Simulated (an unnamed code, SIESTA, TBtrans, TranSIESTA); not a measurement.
# Green-function transport: Re chain with one bond drawn out by 2.0 Å, part 2 of 4

Aim: how much does the transmission of Re chain with one bond drawn out by 2.0 Å hang on the level of theory, and what does each level cost? The current runs along the third cell vector; the first and last atoms are layers of the leads.

SIESTA 5.4.2, TranSIESTA 5.4.2, TBtrans 5.4.2 and the unnamed code; PBE, numerical atomic orbitals (DZP), PseudoDojo norm-conserving files converted to PSML; other levels are named step by step (the session's first sound run).

So far. Step 2 (Bulk run of the lead): SIESTA lists orbital radii in bohr. The longest on the lead's atoms, 6.39 bohr, is 3.38 Å, so two such orbitals overlap up to 6.77 Å; the nearest atoms of layers two apart are 11.25 Å apart. The projectors of the pseudopotentials let the Hamiltonian reach a little farther than the overlap. Step 3 (Self-consistent junction, 0 V, case PBE, DZP): The open region is not held to a fixed charge; it ends 0.0093 electron under neutrality, which is small.

## 4. T(E) at 0 V, case PBE, DZP

This step: PBE, numerical atomic orbitals (DZP), PseudoDojo norm-conserving files converted to PSML; open system by non-equilibrium Green functions (TBtrans 5.4.2).

T(E) comes from the Green function of the saved Hamiltonian with both leads attached, energy by energy.

Contents of TBT.fdf:

```
TS.Voltage 0 eV
%block TBT.k
  1 0 0 0.0
  0 1 0 0.0
  0 0 1 0.0
%endblock TBT.k
%block TBT.Contour.line
  from -2.0125 eV to 2.0125 eV
  delta 0.025 eV
  method mid-rule
%endblock TBT.Contour.line
TBT.T.Bulk true
TBT.DOS.Gf true
TBT.T.Eig 3
TBT.Elecs.Eta 0.0001 eV
TBT.DOS.A true
TBT.Current.Orb true
%include DEV.fdf
```

Command:

```bash
OMP_NUM_THREADS=1 mpirun -n 2 tbtrans TBT.fdf > dzp.tbt0.out
```

Numbers of over 12 decimals in the logs are rounded to 6 here.

The log of the run:

```text
[set-up: chosen lines alone; mixer, timer, moment and ruler lines and repeats of a warning are left out throughout]
                           *  WELCOME TO TBtrans  *
reinit: Reading from file TBT.fdf
reinit: System Label: DEV
tbt: Number of transport k-points = 1
tbt: Electronic temperature (reference)             =  300.0000 K
tbt: No applied bias
tbt:           >> Electrodes <<
tbt: >> Left
tbt:   Chemical shift                               =    0.000000 eV
tbt:   Electronic temperature                       =  300.000000 K
tbt:   Electrode self-energy imaginary Eta          =  0.1000E-03 eV
tbt: >> Right
tbt:   Chemical shift                               =    0.000000 eV
tbt:   Electronic temperature                       =  300.000000 K
tbt:   Electrode self-energy imaginary Eta          =  0.1000E-03 eV
ts:              >> TBtrans contour <<
 Left principal cell is perfect!
 Right principal cell is perfect!
Region (4): [A]-device
  [ 5 -- 8 ]
  [ 1 -- 4 ]
  [ 5 -- 6 ]
  [ 9 -- 12 ]
  [ 7 -- 8 ]
Region (3): [TRI] device region
tbt: Estimated file size of DEV.TBT.nc: 2.491 MB
[...]
Currents (ensure entire Fermi function window):
Left -> Right, V [V] / I [A]:  0.00000     V /  0.00000     A
Left -> Right, V [V] / P [W]:  0.00000     V /  0.00000     W
```

This step gave:

- transmission at the Fermi level: 0.4824
- open channels of the lead: 5.998
- conductance: 0.4824 G₀
- thermopower: -1.500 μV/K

One spin. Table of transmission by energy, zero at the Fermi level:

```csv
energy (eV),transmission
-2.000,0.184
-1.900,0.201
-1.800,0.219
-1.700,0.238
-1.600,0.257
-1.500,0.276
-1.400,0.295
-1.300,0.313
-1.200,0.331
-1.100,0.348
-1.000,0.365
-0.900,0.380
-0.800,0.394
-0.700,0.407
-0.600,0.420
-0.500,0.431
-0.400,0.442
-0.300,0.453
-0.200,0.463
-0.100,0.473
0.000,0.482
0.100,0.492
0.200,0.502
0.300,0.513
0.400,0.523
0.500,0.534
0.600,0.546
0.700,0.558
0.800,0.570
0.900,0.582
1.000,0.594
1.100,0.607
1.200,0.619
1.300,0.630
1.400,0.641
1.500,0.650
1.600,0.658
1.700,0.661
1.800,0.657
1.900,0.629
2.000,0.682
```

Mulliken DOS an atom, one spin over height of the atomic layer and energy from the Fermi level.

Values in states/eV, 22 rows by 4 columns, each cell a mean:
```
0.31 0.33 0.33 0.31
0.46 0.40 0.40 0.46
0.52 0.45 0.45 0.52
0.53 0.48 0.48 0.53
0.52 0.52 0.52 0.52
0.87 0.64 0.64 0.87
1.66 0.99 0.99 1.66
1.83 1.37 1.37 1.83
1.55 1.74 1.74 1.55
0.98 2.01 2.01 0.98
0.44 2.07 2.07 0.44
0.22 1.98 1.98 0.22
0.32 1.83 1.83 0.32
0.63 1.70 1.70 0.63
1.10 1.61 1.61 1.10
1.81 1.56 1.56 1.81
2.70 1.54 1.54 2.70
0.58 0.85 0.85 0.58
0.33 0.75 0.75 0.33
0.43 0.73 0.73 0.43
0.55 0.71 0.71 0.55
0.68 0.69 0.69 0.68
```
Columns: height of the atomic layer (Å) from 10.1 to 18.9 (not evenly spaced); rows upwards: energy from the Fermi level (eV) from -2 to 2.

One spin. Open channels of the lead against energy, zero at the Fermi level:

```csv
energy (eV),open channels of the lead
-2.000,4.00
-1.800,4.00
-1.600,4.00
-1.400,4.00
-1.200,4.00
-1.000,6.00
-0.800,6.00
-0.600,6.00
-0.400,6.00
-0.200,6.00
0.000,6.00
0.200,6.00
0.400,6.00
0.600,6.00
0.800,6.00
1.000,5.99
1.200,4.00
1.400,4.00
1.600,4.00
1.800,4.00
2.000,3.00
```

One spin; device region. Table of density of states, device by energy, zero at the Fermi level; read off at these points:

```csv
energy (eV),"density of states, device (states/eV)"
-2.00,2.80
-1.80,2.58
-1.60,2.36
-1.40,2.17
-1.20,2.01
-1.05,9.15
-1.00,8.62
-0.80,6.45
-0.60,5.19
-0.40,4.47
-0.20,4.25
0.00,4.63
0.20,5.57
0.40,6.49
0.52,6.66
0.60,6.56
0.80,5.57
1.00,3.28
1.20,2.08
1.40,2.02
1.60,1.90
1.80,1.64
2.00,1.17
```

The eigenchannel transmission by energy, zero at the Fermi level:

```csv
energy (eV),channel 1,channel 2 = channel 3
-2.000,0.183,4.5e-4
-1.900,0.200,5.2e-4
-1.800,0.218,6.0e-4
-1.700,0.237,6.9e-4
-1.600,0.255,7.9e-4
-1.500,0.274,9.0e-4
-1.400,0.293,0.00103
-1.300,0.311,0.00116
-1.200,0.329,0.00132
-1.100,0.345,0.00148
-1.000,0.361,0.00166
-0.900,0.376,0.00185
-0.800,0.390,0.00206
-0.700,0.403,0.00228
-0.600,0.415,0.00251
-0.500,0.426,0.00276
-0.400,0.436,0.00302
-0.300,0.446,0.00328
-0.200,0.455,0.00356
-0.100,0.464,0.00385
0.000,0.474,0.00415
0.100,0.483,0.00446
0.200,0.492,0.00477
0.300,0.502,0.00509
0.400,0.512,0.00542
0.500,0.522,0.00576
0.600,0.533,0.00611
0.700,0.544,0.00646
0.800,0.556,0.00683
0.900,0.567,0.00722
1.000,0.579,0.00762
1.100,0.590,0.00805
1.200,0.601,0.00850
1.300,0.612,0.00897
1.400,0.622,0.00948
1.500,0.630,0.0100
1.600,0.636,0.0106
1.700,0.639,0.0112
1.800,0.633,0.0119
1.900,0.603,0.0126
2.000,0.655,0.0133
```

The conductance is 0.482 G0. At the Fermi level one eigenchannel carries it, with T = 0.47. By hand: With G0 = 2e²/h = 77.48 µS, G = 0.482 × 77.48 µS = 37.4 µS, a resistance of 26.8 kΩ. Mott's formula S = −(π²k²T/3e) d ln T/dE has the factor 7.33 µV/K × eV at 300 K; T(−0.05 eV) = 0.4775 and T(+0.05 eV) = 0.4874 give a slope of 0.204 per eV and S ≈ -1.50 µV/K, against -1.50 from the full integral. The shot noise follows from the channels: F = ΣT(1 − T)/ΣT = 0.258 / 0.482 = 0.53.

## 5. The same cell by plane waves

This step: PBE, plane waves with PAW; transmission by layers (unnamed code).

Plane waves have no basis tied to the atoms, so this run checks the orbital bases from outside. It uses PAW potentials and a periodic cell whose end atoms stand for the leads. Level: PBE, plane waves with PAW; transmission by layers.

Contents of input.yaml:

```yaml
crystal:
  lattice:
    - [9.0, 0.0, 0.0]
    - [0.0, 9.0, 0.0]
    - [0.0, 0.0, 29.0]
  atoms:
    - { symbol: Re, position: [0.5, 0.5, 0.0387931034] }
    - { symbol: Re, position: [0.5, 0.5, 0.1163793103] }
    - { symbol: Re, position: [0.5, 0.5, 0.1939655172] }
    - { symbol: Re, position: [0.5, 0.5, 0.2715517241] }
    - { symbol: Re, position: [0.5, 0.5, 0.349137931] }
    - { symbol: Re, position: [0.5, 0.5, 0.4267241379] }
    - { symbol: Re, position: [0.5, 0.5, 0.5732758621] }
    - { symbol: Re, position: [0.5, 0.5, 0.650862069] }
    - { symbol: Re, position: [0.5, 0.5, 0.7284482759] }
    - { symbol: Re, position: [0.5, 0.5, 0.8060344828] }
    - { symbol: Re, position: [0.5, 0.5, 0.8836206897] }
    - { symbol: Re, position: [0.5, 0.5, 0.9612068966] }
kpoints:
  mp_grid: { grid: [1, 1, 3] }
hamiltonian:
  xc: pbe
scf:
  occupations: { method: fermi_dirac, width: 0.05 }
output:
  transmission:
    leads: [[0, 1]]
    e_range: [-2.0, 2.0]
    de: 0.05
    kmesh: [1, 1]
    reduced_basis: true
  write_potential: true
  write_density: true
  volumetric_format: npy
```

Command:

```bash
dft run input.yaml --threads 2 --pin off --max-ram 4096MiB --backend cpu --events-out ev --progress --plain --runs-dir out
```

The log of the run:

```text
Engine: dft, aarch64-unknown-linux-gnu
Pseudopotentials: kind: paw
Pseudopotential: Re, paw, valence charge 15, recommended cutoff 420 eV (normal), Re.paw
Functional definition: PBE
  parameter kappa = 0.804
  parameter beta = 0.066725
  exchange = pbe_x(kappa = kappa, mu = beta*pi^2/3)
  correlation = pbe_c(beta = beta)
Crystal: 12 atoms, lattice volume = 2349.000 Å³
Basis set: ecut = 420 eV, 45837 PW (Γ)
Bands: 108, of which v1, the nominal top of the filled ones, is band 90 counted from 1 (89 counted from 0)
Symmetry: 16 space group operations
Space group: P4/mmm (ITA 123), of the structure as read, at distance tolerance 1.3e-4 Å
k-points: 2 of 3
Non-local potential: Re, projectors of the file, l = 0: 3, l = 1: 2, l = 2: 2, l = 3: 1
PAW form: soft (Blöchl's): semilocal exchange-correlation on the pseudo side does not see the compensation charge
PAW one-centre angular grid: Re, 590 points (default); XC on 64 Gauss nodes
Initial density: superposition of atomic densities (neutral atoms: chi_scale 0, normalization atom), corrected by the library's trained network
Initial wavefunctions: pseudopotential atomic-orbital guess
Functional: x = pbe(κ = 0.804, μ = 0.219515), c = pbe(β = 0.066725)
SCF iter   1: F=—  HF=-130350.494672 eV  |F-HF|=—  |Δ(HF+E_count)|=         —  Δρ=8.48e-3  dr2=4.65e0  ethr=1.77e-3  ⟨swp⟩=7.0  Hψ=880  notcnv=0
preconditioner: auto → LDOS  [metal: Δε(μ)=0.015 eV  Ē_g=2.591 eV  σ=0.050 eV  W_gap=0.08  n_scr=228 (ndim 8)  ℏωp=7.0 eV  f_vac=0.727  D(μ)=48.31/eV (n_scr^D=284)  β→1.0]
SCF iter   2: F=—  HF=-130351.288742 eV  |F-HF|=—  |Δ(HF+E_count)|=   7.94e-1  Δρ=1.59e-2  dr2=1.44e1  ethr=1.77e-3  ⟨swp⟩=3.0  Hψ=378  notcnv=0  recentre
SCF iter   3: F=—  HF=-130350.512780 eV  |F-HF|=—  |Δ(HF+E_count)|=   7.76e-1  Δρ=4.95e-3  dr2=1.92e0  ethr=1.77e-3  ⟨swp⟩=2.5  Hψ=335  notcnv=0
SCF iter   4: F=—  HF=-130350.601691 eV  |F-HF|=—  |Δ(HF+E_count)|=   8.89e-2  Δρ=8.82e-4  dr2=5.98e-2  ethr=1.07e-3  ⟨swp⟩=2.0  Hψ=254  notcnv=0
SCF iter   5: F=—  HF=-130350.603631 eV  |F-HF|=—  |Δ(HF+E_count)|=   1.94e-3  Δρ=4.57e-4  dr2=2.39e-2  ethr=3.32e-5  ⟨swp⟩=2.0  Hψ=227  notcnv=0
SCF iter   6: F=—  HF=-130350.604085 eV  |F-HF|=—  |Δ(HF+E_count)|=   4.55e-4  Δρ=1.89e-4  dr2=5.80e-3  ethr=1.33e-5  ⟨swp⟩=1.0  Hψ=216  notcnv=0
SCF iter   7: F=—  HF=-130350.604516 eV  |F-HF|=—  |Δ(HF+E_count)|=   4.31e-4  Δρ=1.37e-4  dr2=1.98e-3  ethr=3.22e-6  ⟨swp⟩=1.0  Hψ=216  notcnv=0
SCF iter   8: F=—  HF=-130350.604463 eV  |F-HF|=—  |Δ(HF+E_count)|=   5.28e-5  Δρ=6.18e-5  dr2=5.49e-4  ethr=1.10e-6  ⟨swp⟩=1.0  Hψ=216  notcnv=0
SCF iter   9: F=—  HF=-130350.604469 eV  |F-HF|=—  |Δ(HF+E_count)|=   5.41e-6  Δρ=2.26e-5  dr2=6.01e-5  ethr=3.05e-7  ⟨swp⟩=1.0  Hψ=216  notcnv=0
SCF iter  10: F=—  HF=-130350.604560 eV  |F-HF|=—  |Δ(HF+E_count)|=   9.15e-5  Δρ=8.67e-6  dr2=7.56e-6  ethr=3.34e-8  ⟨swp⟩=2.0  Hψ=218  notcnv=0
SCF iter  11: F=—  HF=-130350.604560 eV  |F-HF|=—  |Δ(HF+E_count)|=   9.79e-8  Δρ=1.77e-6  dr2=1.42e-7  ethr=4.20e-9  ⟨swp⟩=2.0  Hψ=251  notcnv=0
SCF iter  12: F=—  HF=-130350.604560 eV  |F-HF|=—  |Δ(HF+E_count)|=   4.07e-8  Δρ=1.91e-6  dr2=3.26e-7  ethr=5.56e-11  ⟨swp⟩=4.5  Hψ=527  notcnv=0
SCF iter  13: F=-130350.604560 eV  HF=-130350.604560 eV  |F-HF|=5.30e-8  |Δ(HF+E_count)|=   2.43e-9  Δρ=1.09e-6  dr2=6.79e-8  ethr=5.56e-11  ⟨swp⟩=1.0  Hψ=529  notcnv=0
SCF 1 converged in 13 iterations: F = -130350.604560 eV  dr2 = 6.79e-8
  greatest PAW one-centre occupation: 1.000 electrons in one spin orbital (limit 2), on the Re atom at site 9 (counted from 0), in its partial waves of l = 0
transmission: 36 of 216 steps passed
transmission: 72 of 216 steps passed
[...]
transmission: 216 of 216 steps passed
WARN: The output density's exchange-correlation potential varies sharply where the density is thin. Do not read a vacuum level from v_tot or v_xc, or from such a field of the output density. On a cell that repeats whose density bears no net charge and no dipole along the vacuum's axis use v_es (v_loc + v_h of the components); under efield.dipole_correction with no amplitude use v_es + v_field, which holds any externa [...]
SCF converged after 13 iterations
Free energy (F): -130350.604560 eV
Harris-Foulkes:  -130350.604560 eV  (|F-HF|=5.30e-8)
Internal energy: -130350.270447 eV  (E = F + TS)
E sigma→0 (E₀):  -130350.437504 eV
Entropy (-TS):   -0.334113 eV (-27.843 meV/atom)
Fermi energy:    -2.750650 eV
--- Per-component energies (eV) ---
  E_band       = -5566.932516
  E_kinetic    = 6416.427664
  E_local      = -48488.076255  (includes V_loc(G=0)·N_el)
  E_nonlocal   = 669.701619
  E_hartree    = 20563.916854
  E_xc         = -4770.236322
  E_vxc        = -3546.083623  (∫ρ·V_xc dr)
  E_paw        = -103930.238307  (= ΣΔE_a)
  E_vpaw       = -1746.735385  (= ΣTr[D̂ρ^β])
  E_aug_tail   = -0.000918  (compensation charges beyond the density's cutoff)
  E_ewald      = -811.764782
  E_smearing   = -0.334113  (= −TS)
  E_closure    = 0.000000  (closes the sum)
  Σ components = -130350.604560   (vs F -130350.604560, Δ=0.00e0)
--- Band table (eV) ---
  k-point 0: bands = [... 86 lower, -3.0353, -2.7905, -2.7844, -2.7832, -2.6951, -2.6951, -2.6883, -2.5391, ... 14 higher]
  k-point 1: bands = [... 86 lower, -3.0411, -2.8929, -2.7758, -2.7748, -2.7416, -2.7416, -2.5482, -2.5473, ... 14 higher]
--- Transmission ---
  basis      : 717 plane waves across, 36 finite elements along
  points     : 1, standing for a mesh of 1 x 1
  energies   : 81 from -2.000000 to 2.000000 eV about the Fermi level, 0.050000 eV apart; the leads are filled to 0.000000 eV, and channels, transmission and decay are at 0.000000 eV
  crystal 0  : Re1, at the sites [0, 1], period 2.2500 Å, over 27.00 Å; its Hamiltonian steps by up to 7.4 meV
    offset         : up to 0.0000 Å between an atom of the period and one for which it stands
    channels       : 6.000000e0 a spin
    conductance    : none, the energies end too early or step too widely for 300 K: set another output.transmission.e_range or a lower de, or, where they end at an eighth of basis.ecutwfc, a higher one
  junction   : crystal 0 to crystal 0, 0.70 to 27.45 Å
    transmission   : 5.398023e-1 a spin
    error estimate : 5.160329e-5 a spin from the reduction of the transverse basis, at the most 1.038453e-4 at 1.900000 eV
    conductance    : none, the energies end too early or step too widely for 300 K: set another output.transmission.e_range or a lower de, or, where they end at an eighth of basis.ecutwfc, a higher one
```

The job ended after 2.1 min (2 threads; peak memory 2.6 GiB).

Reading the cycles: dr2 is the Hartree energy of the density residual (eV), the measure of convergence; HF is the Harris–Foulkes estimate of the energy, which meets the free energy F at convergence.

Numbers from this step:

```yaml
free_energy: -130350.6046 eV
transmission_at_the_fermi_level: 0.5398
```

One spin. Transmission against energy, zero at the Fermi level:

energy (eV), transmission and a bar from the least value:
```
   -2.000      0.167 
   -1.800      0.219 ###
   -1.600      0.271 #####
   -1.400      0.320 ########
   -1.200      0.371 ###########
   -1.000      0.421 #############
   -0.800      0.464 ################
   -0.600      0.493 #################
   -0.400      0.511 ##################
   -0.200      0.524 ###################
    0.000      0.540 ####################
    0.200      0.555 ####################
    0.400      0.571 #####################
    0.600      0.596 #######################
    0.800      0.627 ########################
    1.000      0.658 ##########################
    1.200      0.686 ###########################
    1.400      0.708 ############################
    1.600      0.724 #############################
    1.700      0.727 #############################
    1.800      0.722 #############################
    2.000      0.738 ##############################
```

One spin. Open channels of the lead against energy, zero at the Fermi level:

energy (eV), open channels of the lead and a bar from the least value:
```
    -2.00       4.00 ##########
    -1.85       4.00 ##########
    -1.70       4.00 ##########
    -1.60       4.00 ##########
    -1.45       4.00 ##########
    -1.30       4.00 ##########
    -1.15       6.00 ##############################
    -1.05       6.00 ##############################
    -0.90       6.00 ##############################
    -0.75       6.00 ##############################
    -0.60       6.00 ##############################
    -0.50       6.00 ##############################
    -0.35       6.00 ##############################
    -0.20       6.00 ##############################
    -0.05       6.00 ##############################
     0.00       6.00 ##############################
     0.05       6.00 ##############################
     0.20       6.00 ##############################
     0.35       6.00 ##############################
     0.50       6.00 ##############################
     0.60       6.00 ##############################
     0.75       6.00 ##############################
     0.90       6.00 ##############################
     1.05       6.00 ##############################
     1.15       4.00 ##########
     1.30       4.00 ##########
     1.45       4.00 ##########
     1.60       4.00 ##########
     1.70       4.00 ##########
     1.85       4.00 ##########
     2.00       3.00
```

The transmission at the Fermi level is 0.540.

The transmission at the Fermi level comes to 0.540.

[end of part 2 of 4]

[Logs are printed without paths, hosts, clocks, repeated set-up lines and the standing remarks that a program may print on its own settings, such as how far it seeks lower states.]

[Hosts, paths, dates, database ids (printed as entryN), source tags and the programs' standing remarks are cut or masked in the printed files.]

[The hand estimate by Mott's formula is printed only where it lies within 25 % of the full integral.]
